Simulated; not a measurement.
## How settings change the result for C(110) slab, H on the bottom face, stepped (108 atoms)

Aim: see how far forces and energy of C(110) slab, H on the bottom face, stepped (108 atoms) move when the settings change, and what each change costs. A setting counts as converged where the r.m.s. difference of forces stays under 1 % of the r.m.s. force.

Calculated with an electronic-structure code; Kohn-Sham DFT, PBE+D3(BJ), PAW (set soft_2), plane waves.

Most raw output is cut from this account.

In doubt: the hybrid run may have settled on a false gap or state (step 4), so the values of those runs are not to be relied on; a hybrid run on one k-point (step 4), which bears on gaps, levels and energies.

## Step 1: Set-up

The cell holds 108 atoms: 84 C and 24 H. Its edges and angles: a = 10.089 Å, b = 10.701 Å, c = 14.673 Å, α = 90.0°, β = 90.0°, γ = 90.0°. It derives from C (diamond-structure). Diamond-structure C (a = 3.567 Å), (110) slab of 4 atomic planes, 4 x 3 surface cells, H on the broken bonds of the bottom face, 10 Å of vacuum; the top repeat layer removed from part of the cell (two steps); displaced by a Gaussian of 0.02 Å. Regions: slab, 84 atoms (84 C); hydrogen, 24 atoms (24 H). Vacuum lies along c.

Limits known from the start: The main run has no spin polarisation, so any moments at edges, vacancies or dangling bonds can't form in it. Only the Γ point is sampled, in a cell whose shortest periodic width is 10 Å.

## Step 2: Plane-wave single point

The first run fixes the reference, at a cutoff of 420 eV.

Input file input.yaml:

```yaml
crystal:
  lattice:
    - [10.089, 0.0, 0.0]
    - [0.0, 10.701, 0.0]
    - [0.0, 0.0, 14.67336]
  atoms:
    - { symbol: C, position: [0.87196, 0.17091, 0.40237] }
    - { symbol: C, position: [0.00066, 0.08152, 0.40105] }
    - { symbol: C, position: [0.99597, 0.00215, 0.48753] }
    - { symbol: C, position: [0.87532, 0.25287, 0.48788] }
    - { symbol: C, position: [0.87518, 0.16563, 0.57162] }
    - { symbol: C, position: [1.0e-05, 0.08638, 0.57301] }
    - { symbol: C, position: [0.99995, 0.00031, 0.65766] }
    - { symbol: C, position: [0.12378, 0.16504, 0.40056] }
    - { symbol: C, position: [0.25032, 0.08581, 0.40153] }
    - { symbol: C, position: [0.25207, 0.99929, 0.48953] }
    - { symbol: C, position: [0.12239, 0.25211, 0.48829] }
    - { symbol: C, position: [0.12324, 0.17155, 0.57431] }
    - { symbol: C, position: [0.24865, 0.08671, 0.57276] }
    - { symbol: C, position: [0.25011, 0.99884, 0.65971] }
    - { symbol: C, position: [0.12383, 0.25253, 0.65846] }
    - { symbol: C, position: [0.87714, 0.5017, 0.40278] }
    - { symbol: C, position: [0.00106, 0.4153, 0.40157] }
    - { symbol: C, position: [0.99851, 0.33287, 0.49041] }
    - { symbol: C, position: [0.87325, 0.58572, 0.48732] }
    - { symbol: C, position: [0.87288, 0.5008, 0.57493] }
    - { symbol: C, position: [0.99983, 0.41706, 0.57374] }
    - { symbol: C, position: [0.99867, 0.33538, 0.6555] }
    - { symbol: C, position: [0.37724, 0.16593, 0.401] }
    - { symbol: C, position: [0.49848, 0.0841, 0.40087] }
    - { symbol: C, position: [0.49795, 0.00144, 0.49027] }
    - { symbol: C, position: [0.37198, 0.2532, 0.48627] }
    - { symbol: C, position: [0.37437, 0.16997, 0.57271] }
    - { symbol: C, position: [0.4993, 0.08122, 0.57317] }
    - { symbol: C, position: [0.37422, 0.25035, 0.65738] }
    - { symbol: C, position: [0.12386, 0.4978, 0.4036] }
    - { symbol: C, position: [0.24842, 0.41324, 0.40102] }
    - { symbol: C, position: [0.24767, 0.33643, 0.48759] }
    - { symbol: C, position: [0.12476, 0.58727, 0.48645] }
    - { symbol: C, position: [0.1258, 0.50166, 0.57405] }
    - { symbol: C, position: [0.25101, 0.41823, 0.57369] }
    - { symbol: C, position: [0.25301, 0.33611, 0.66014] }
    - { symbol: C, position: [0.1243, 0.58414, 0.65952] }
    - { symbol: C, position: [0.87344, 0.83341, 0.40202] }
    - { symbol: C, position: [0.99751, 0.7503, 0.4034] }
    - { symbol: C, position: [0.00414, 0.6669, 0.48675] }
    - { symbol: C, position: [0.87613, 0.91776, 0.48814] }
    - { symbol: C, position: [0.87515, 0.83384, 0.57194] }
    - { symbol: C, position: [0.99882, 0.75194, 0.57031] }
    - { symbol: C, position: [0.99876, 0.66581, 0.66074] }
    - { symbol: C, position: [0.62577, 0.16876, 0.40049] }
    - { symbol: C, position: [0.74973, 0.08305, 0.40107] }
    - { symbol: C, position: [0.74858, 0.00034, 0.48645] }
    - { symbol: C, position: [0.62613, 0.24904, 0.48464] }
    - { symbol: C, position: [0.62588, 0.16177, 0.57122] }
    - { symbol: C, position: [0.7488, 0.08347, 0.57159] }
    - { symbol: C, position: [0.37442, 0.50248, 0.40191] }
    - { symbol: C, position: [0.50263, 0.42252, 0.39981] }
    - { symbol: C, position: [0.49802, 0.3332, 0.48671] }
    - { symbol: C, position: [0.37483, 0.58623, 0.48826] }
    - { symbol: C, position: [0.37648, 0.50012, 0.57362] }
    - { symbol: C, position: [0.49771, 0.41789, 0.57352] }
    - { symbol: C, position: [0.37573, 0.58313, 0.66006] }
    - { symbol: C, position: [0.12521, 0.83274, 0.40216] }
    - { symbol: C, position: [0.2517, 0.75177, 0.40071] }
    - { symbol: C, position: [0.25244, 0.66441, 0.4864] }
    - { symbol: C, position: [0.12255, 0.92042, 0.48852] }
    - { symbol: C, position: [0.12669, 0.83624, 0.57228] }
    - { symbol: C, position: [0.2509, 0.75329, 0.57243] }
    - { symbol: C, position: [0.24893, 0.66227, 0.65606] }
    - { symbol: C, position: [0.12552, 0.91163, 0.66036] }
    - { symbol: C, position: [0.62417, 0.49822, 0.40237] }
    - { symbol: C, position: [0.75087, 0.41843, 0.40099] }
    - { symbol: C, position: [0.75086, 0.33125, 0.48668] }
    - { symbol: C, position: [0.62457, 0.58291, 0.48611] }
    - { symbol: C, position: [0.62153, 0.49923, 0.57111] }
    - { symbol: C, position: [0.75007, 0.41588, 0.57419] }
    - { symbol: C, position: [0.37246, 0.83605, 0.40213] }
    - { symbol: C, position: [0.49738, 0.74964, 0.4017] }
    - { symbol: C, position: [0.49662, 0.66966, 0.48741] }
    - { symbol: C, position: [0.37554, 0.91596, 0.48567] }
    - { symbol: C, position: [0.37165, 0.83388, 0.57654] }
    - { symbol: C, position: [0.49811, 0.74825, 0.57454] }
    - { symbol: C, position: [0.37439, 0.91702, 0.65976] }
    [... 24 atom lines left out ...]
    - { symbol: H, position: [0.62509, 0.5557, 0.34049] }
    - { symbol: H, position: [0.74727, 0.359, 0.34115] }
    - { symbol: H, position: [0.3736, 0.89176, 0.34221] }
    - { symbol: H, position: [0.49842, 0.69224, 0.33854] }
    - { symbol: H, position: [0.62335, 0.89152, 0.34081] }
    - { symbol: H, position: [0.75033, 0.69184, 0.34051] }
kpoints:
  mp_grid: { grid: [1, 1, 1] }
hamiltonian:
  xc: pbe
  dispersion: d3bj
scf:
  occupations: { method: fermi_dirac, width: 0.05 }
output:
  forces: true
  populations: intrinsic
  dos:
    method: { smearing: { sigma: 0.15 } }
    de: 0.1
    projected:
      site_lists:
        C: [C]
        H: [H]
        hydrogen: [84, 85, 86, 87, 88, 89, 90, 91, 92, 93, 94, 95, 96, 97, 98, 99, 100, 101, 102, 103, 104, 105, 106, 107]
  eigenvalues: true
  write_density: true
  write_potential: true
  volumetric_format: npy
```

Launch:

```
> dft run input.yaml --threads 4 --pin off --max-ram 8192MiB --backend cpu --events-out ev --progress --plain --runs-dir out
```

Wall time 21 s (4 threads of Arm Neoverse V2, shared host); peak memory 1.6 GiB; 80 s of CPU time.

The program notes that the exchange-correlation potential is rough where the density is thin.

Numbers from this run:

| Item | Value |
| --- | --- |
| free energy | -21412.1121 eV |
| free energy per atom | -198.2603 eV/atom |
| SCF cycles | 13 |
| r.m.s. force component | 1.51 eV/Å |
| longest force | 5.806 eV/Å |
| Fermi energy | 1.321 eV |
| levels partly filled by over 2 per cent | 4 |

The r.m.s. force component of 1.5 eV/Å sets the scale for the differences below.

## Step 3: Isolated slab (cell lengthened by the program)

Periodic images along the normal couple through the vacuum; this run cuts them off.

input.yaml: that of step 2 with these lines changed.

```diff
@@ -7,2 +7,3 @@
     [... the 108 atom lines of step 2 ...]
+  periodic: [true, true, false]
 kpoints:
@@ -16,3 +17,3 @@
   forces: true
-  populations: intrinsic
+  populations: true
   dos:
```

Run time: 51 s. Hardware: 4 threads; peak memory 3.2 GiB; 3.3 min of CPU time.

The program notes that it set the height of the cell itself.

Forces differ from the reference by 25 meV/Å r.m.s., 1.7 % of their size; the energy by +4.7 meV/atom. It took 2.4 times the reference's time (shared host, so rough).

The run gave:

```yaml
free_energy: -21411.6097 eV
free_energy_per_atom: -198.2556 eV/atom
scf_cycles: 13
r_m_s_force_component: 1.523 eV/Å
longest_force: 5.883 eV/Å
fermi_energy: -4.213 eV
levels_partly_filled_by_over_2_per_cent: 4
potential_4p5_a_over_the_upper_face: 6.089 eV
potential_4p5_a_under_the_lower_face: 2.335 eV
spilling_of_the_projection: 0.006647
```

Length of the force by element and coordination:

| element | coordination | atoms | mean length of the force (eV/Å) | spread | least | most |
| --- | --- | --- | --- | --- | --- | --- |
| C | all | 84 | 2.64 | 1.34 | 0.652 | 5.88 |
| C | 2 | 6 | 5.14 | 0.276 | 4.63 | 5.46 |
| C | 3 | 18 | 3.65 | 1.53 | 0.782 | 5.88 |
| C | 4 | 60 | 2.09 | 0.763 | 0.652 | 4.25 |
| H | all | 24 | 0.631 | 0.391 | 0.134 | 1.54 |

Löwdin charges by element and coordination (they lack the spilled electrons, 0.022 e an atom on average):

```csv
element,coordination,atoms,mean charge (e),spread,least,most
C,all,84,-0.0151,0.0684,-0.139,0.061
C,2,6,9.0e-4,0.0138,-0.0244,0.0172
C,3,18,0.0077,0.0237,-0.0234,0.061
C,4,60,-0.0235,0.0781,-0.139,0.0581
H,all,24,0.152,0.0098,0.124,0.170
```

By region:

```csv
region,atoms,mean length of the force (eV/Å)
slab,84,2.64
hydrogen,24,0.631
```

Density of states as counts of states in windows of 1 eV (from the Fermi level), total and the larger projections:

```
from (eV)  to (eV)  total   C p   C s  H s  hydrogen
      -18      -17    5.6   1.8   3.5  0.3       0.3
      -17      -16   16.3   6.0   9.5  0.6       0.6
      -16      -15   19.1   7.1  11.4  0.6       0.6
      -15      -14    6.6   2.4   3.9  0.3       0.3
      -14      -13    8.3   3.5   4.4  0.4       0.4
      -13      -12   24.2  13.0   9.7  1.3       1.3
      -12      -11   16.2   9.6   5.2  1.3       1.3
      -11      -10   13.7   8.6   4.1  0.8       0.8
      -10       -9   16.7  11.4   4.1  1.1       1.1
       -9       -8   25.1  19.6   2.7  2.6       2.6
       -8       -7   25.2  20.3   3.1  1.7       1.7
       -7       -6   38.1  31.8   3.3  2.8       2.8
       -6       -5   29.4  25.6   1.4  2.2       2.2
       -5       -4   32.5  29.5   1.2  1.7       1.7
       -4       -3   25.0  22.5   0.9  1.5       1.5
       -3       -2    7.8   7.3   0.3  0.1       0.1
       -2       -1   15.1  13.4   1.4  0.2       0.2
       -1        0   14.6  13.1   1.3  0.2       0.2
        0        1   16.8  14.2   2.2  0.2       0.2
        1        2    8.7   5.9   1.0  0.5       0.5
        2        3   17.4   7.4   1.4  1.9       1.9
        3        4   11.8   1.1   0.7  1.8       1.8
        4        5   14.3   1.9   1.3  0.8       0.8
```

Between -22 and -18 eV lie 20 more states.

The levels nearest the highest filled one (over half full), pooled over k-points and spins:

```
level less the highest filled one (eV)  occupation
                                -0.747           2
                                -0.679           2
                                -0.523           2
                                -0.508           2
                               -0.0311        1.97
                                     0        1.95
                                 0.195       0.874
                                 0.211       0.719
                                 0.242       0.469
                                 0.453       0.009
                                 0.475       0.006
                                 0.559       0.001
```

Planar average of the electrostatic potential energy along the normal, with the Fermi level as zero, after a running mean with a triangular window 4 Å wide at its base:

```
height (Å)  potential energy (eV)
       0.0                   2.34
       0.9                   2.34
       1.9                   2.33
       2.8                   2.22
       3.8                   0.76
       4.7                  -3.13
       5.6                  -8.11
       6.7                 -11.06
       7.5                 -11.05
       8.6                  -8.62
       9.5                  -3.84
      10.3                   1.28
      11.4                   4.95
      12.3                   5.99
      13.3                   6.09
      14.2                   6.09
      15.1                   6.09
      16.1                   6.09
      17.0                   6.09
      18.0                   6.09
      18.9                   6.09
      19.8                   6.09
      20.8                   6.09
      21.7                   6.08
      22.8                   5.70
      23.7                   4.69
      24.5                   3.36
      25.6                   2.48
      26.5                   2.34
      27.5                   2.34
      28.4                   2.34
      29.3                   2.34
      30.3                   2.34
      31.2                   2.34
      32.2                   2.34
      33.1                   2.34
```

## Step 4: Functional PBE0+D3(BJ)

PBE0 mixes in a quarter of exact exchange at all ranges. Besides, the parameters of the dispersion term change with the functional.

This step: Kohn-Sham DFT, PBE0+D3(BJ), PAW (set soft_2), plane waves.

input.yaml: that of step 3 with these lines changed.

```diff
@@ -7,3 +7,2 @@
     [... the 108 atom lines of step 2 ...]
-  periodic: [true, true, false]
 kpoints:
@@ -11,3 +10,3 @@
 hamiltonian:
-  xc: pbe
+  xc: pbe0
   dispersion: d3bj
@@ -27,4 +26 @@
   eigenvalues: true
-  write_density: true
-  write_potential: true
-  volumetric_format: npy
```

The job ended after 36 min (4 threads; peak memory 5.1 GiB; 2.3 h of CPU time).

The program notes that the gap may close elsewhere in the zone and the gap was narrow in the semilocal warm-up. Further notices: reached outside group.

Forces differ from the reference by 333 meV/Å r.m.s., 22 % of their size. It took 36 min and 86 cycles; the reference's time can't be set against it, since the two runs asked for unlike analyses.

## Step 5: Own harder PAW set (820 eV)

Another set of potentials is tried, to see how much of the result hangs on them. Both sets freeze the same number of core electrons. Besides, the cutoff goes from 420 to 820 eV.

This step: Kohn-Sham DFT, PBE+D3(BJ), PAW (dft set), plane waves.

input.yaml: that of step 4 with these lines changed.

```diff
@@ -10,4 +10,5 @@
 hamiltonian:
-  xc: pbe0
+  xc: pbe
   dispersion: d3bj
+  pseudopotentials: { kind: paw, source: dft }
 scf:
@@ -18,3 +19,3 @@
   dos:
-    method: { smearing: { sigma: 0.15 } }
+    method: { smearing: { sigma: 0.08 } }
     de: 0.1
```

Run time: 50 s. Hardware: 4 threads; peak memory 3.7 GiB; 3.2 min of CPU time.

Keys that differ from the reference: hamiltonian.pseudopotentials.kind = "paw" and hamiltonian.pseudopotentials.source = "dft".

Forces differ from the reference by 1.8 meV/Å r.m.s., 0.12 % of their size. It took 50 s and 14 cycles; the reference's time can't be set against it, since the two runs asked for unlike analyses.

## Step 6: Cutoff 300 eV

A lower cutoff means fewer plane waves; the question is what that does to the forces. It goes from 420 to 300 eV.

This step: Kohn-Sham DFT, PBE+D3(BJ), PAW (set soft_2), plane waves.

input.yaml: that of step 5 with these lines changed.

```diff
@@ -12,3 +12,2 @@
   dispersion: d3bj
-  pseudopotentials: { kind: paw, source: dft }
 scf:
@@ -17,3 +16,3 @@
   forces: true
-  populations: true
+  populations: intrinsic
   dos:
@@ -27 +26,3 @@
   eigenvalues: true
+basis:
+  ecutwfc: "300 eV"
```

Run time: 15 s. Hardware: 4 threads; peak memory 1.1 GiB.

The program notes that the cutoff lies under the one recommended for these potentials.

Forces differ from the reference by 57 meV/Å r.m.s., 3.8 % of their size, over a tolerance of 1 %; the energy by +92 meV/atom. The setting is coarser than the default on purpose.

## Step 7: Cutoff 500 eV

A higher cutoff tests whether the basis of the reference is converged. It goes from 420 to 500 eV.

input.yaml: that of step 6 with these lines changed.

```diff
@@ -18,3 +18,3 @@
   dos:
-    method: { smearing: { sigma: 0.08 } }
+    method: { smearing: { sigma: 0.1 } }
     de: 0.1
@@ -27,2 +27,2 @@
 basis:
-  ecutwfc: "300 eV"
+  ecutwfc: "500 eV"
```

Elapsed: 25 s, on 4 threads; peak memory 1.9 GiB; 96 s of CPU time.

Forces differ from the reference by 2.9 meV/Å r.m.s., 0.19 % of their size, well within a tolerance of 1 %; the energy by -2.9 meV/atom.

## Step 8: A changed input

The input is spoilt on purpose; the run shows how that looks.

This step: Kohn-Sham DFT, PBE+D3(BJ)+U, PAW (set soft_2), plane waves.

input.yaml, the sections that differ from step 7:

```yaml
hamiltonian:
  xc: pbe
  dispersion: d3bj
  hubbard: { sites: [{ species: H, l: f, u_eff: 30.0 }] }
scf:
  occupations: { method: fermi_dirac, width: 0.05 }
  max_iter: 75
output:
  forces: true
# crystal, kpoints: as in step 7
# basis: removed
```

It took 0.05 s on 4 threads; peak memory 0.067 GiB.

The run ended with an error.

The program's message: “Error: inconsistent input (hamiltonian.hubbard.sites[].l, hamiltonian.hubbard.sites[].shell): the file of H doesn't list 4f, and it can't be added: PBE doesn't bind the shell 4f of the free atom, whos …”

The fault in the input: a U on a shell that isn't there (hamiltonian.hubbard.sites = [{"species": "H", "l": "f", "u_eff": 30.0}]). The fix is to take out hamiltonian.hubbard.sites.

## Step 9: The ladder side by side

Differences are against the plane-wave reference (Kohn-Sham DFT, PBE+D3(BJ), PAW (set soft_2), plane waves), whose r.m.s. force component is 1.51 eV/Å. Energies are set beside the reference only for runs with its functional, potentials and electron count. Times are for 4 threads of Arm Neoverse V2, shared host. The reference's time includes grids, which some other runs skip.

| run | Δ force, r.m.s. (meV/Å) | share of r.m.s. force (%) | Δ energy (meV/atom) | cycles | time | host memory (GiB) |
| --- | --- | --- | --- | --- | --- | --- |
| reference | - | - | - | 13 | 21 s | 1.6 |
| isolated slab (cell lengthened by the program) | 25.3 | 1.68 | 4.65 | 13 | 51 s | 3.2 |
| functional PBE0+D3(BJ) | 333 | 22.1 | - | 86 | 36 min | 5.1 |
| own harder PAW set (820 eV) | 1.82 | 0.121 | - | 14 | 50 s | 3.7 |
| cutoff 300 eV | 56.8 | 3.76 | 91.6 | 13 | 15 s | 1.1 |
| cutoff 500 eV | 2.88 | 0.191 | -2.87 | 13 | 25 s | 1.9 |

[end of part 1 of 2]

[Logs are printed without paths, hosts, clocks, repeated set-up lines and the standing remarks that a program may print on its own settings, such as how far it seeks lower states.]

[Hosts, paths, dates, database ids (printed as entryN), source tags and the programs' standing remarks are cut or masked in the printed files.]
